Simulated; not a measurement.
# Calculated records

**(AlP)1(ZnS)2 [001] superlattice, started as zinc blende: phonons and vibrational spectra**

Symmetry: Imm2, No. 44, orthorhombic system. The conventional cell has a = 3.791 Å, b = 3.804 Å, c = 15.860 Å, α = 90.00°, β = 90.00°, γ = 90.00°. Nearest to Al lie 2 P at 2.29 Å and 2 S at 2.35 Å. Nearest to P lie 2 Al at 2.29 Å and 2 Zn at 2.29 Å. S has 4 Zn at 2.27 to 2.35 Å nearest. Nearest to S lie 2 Zn at 2.34 Å and 2 Al at 2.35 Å. Zn has 2 P at 2.29 Å and 2 S at 2.35 Å nearest. Nearest to Zn lie 4 S at 2.27 to 2.34 Å. Farther neighbours and most contacts between anions are not listed.

```
Al P S Zn
1.0
     2.68076    2.68076    0.00000
    -2.68960    2.68960    0.00000
     2.68518   -0.00442    7.92976
Al P S Zn
1 1 2 2
Direct
  0.99630 0.00370 0.00740
  0.41578 0.08422 0.16844
  0.74820 0.75180 0.50360
  0.08370 0.41630 0.83261
  0.33573 0.66427 0.32854
  0.67030 0.32970 0.65941
```

| Quantity | Value |
| --- | --- |
| method | DFT LDA, scalar-relativistic, plane waves, PAW |
| program | unnamed code |
| settings of one run | cutoff 420 eV, 8×8×8 k-mesh, fixed occupations |
| cost | 4 runs, 14 min in all on 8 threads of Intel Xeon Platinum 8488C (Sapphire Rapids), shared host (the runs of this entry) |
| notes | The structure was built from a prototype and need not be the compound’s stable phase. The program’s warnings: field response mesh resolution and symmetry narrowed by fft grid. With the field response the log warns that the k mesh is coarse for the force constants too, so the frequencies may not be converged. The starting cell was built on a prototype and not taken from a measurement, so the phase need not exist. With the macroscopic field of the longitudinal modes the top of the zone-centre spectrum lies at 504 cm⁻¹, against 489 cm⁻¹ without it. Averaged over orientations, the strongest Raman line at 532 nm and 300 K is at 453 cm⁻¹, among the modes without the field; their longitudinal partners can be Raman active too. The tensors are the static, non-resonant ones, while 532 nm light (2.33 eV) lies above the computed gap. These are harmonic frequencies at zero temperature: anharmonic shifts, linewidths and thermal expansion are left out. |
| space group after relaxation (within 0.01 Å) | Imm2 |
| volume per atom | 19.1 Å³ |
| gap on the k-mesh | 1.46 eV |
| highest optical mode at the zone centre (no LO-TO term) | 489 cm⁻¹ |
| top of the zone-centre spectrum with the field | 504 cm⁻¹ |
| lowest optical zone-centre mode | 83.2 cm⁻¹ |
| mean high-frequency dielectric constant | 7.04 |
| mean static dielectric constant | 9.86 |
| largest Born charge (third of the trace) | 2.39 e |
| imaginary modes at Γ (the only wavevector solved) | none |

The structure is stable against zone-centre distortions, since no mode there is imaginary; other wavevectors were not solved, so zone-boundary instabilities are untested. Without the field, the optical modes at Γ span 83 to 489 cm⁻¹.

[Logs are printed without paths, hosts, clocks, repeated set-up lines and the standing remarks that a program may print on its own settings, such as how far it seeks lower states.]

[Hosts, paths, dates, database ids (printed as entryN), source tags and the programs' standing remarks are cut or masked in the printed files.]
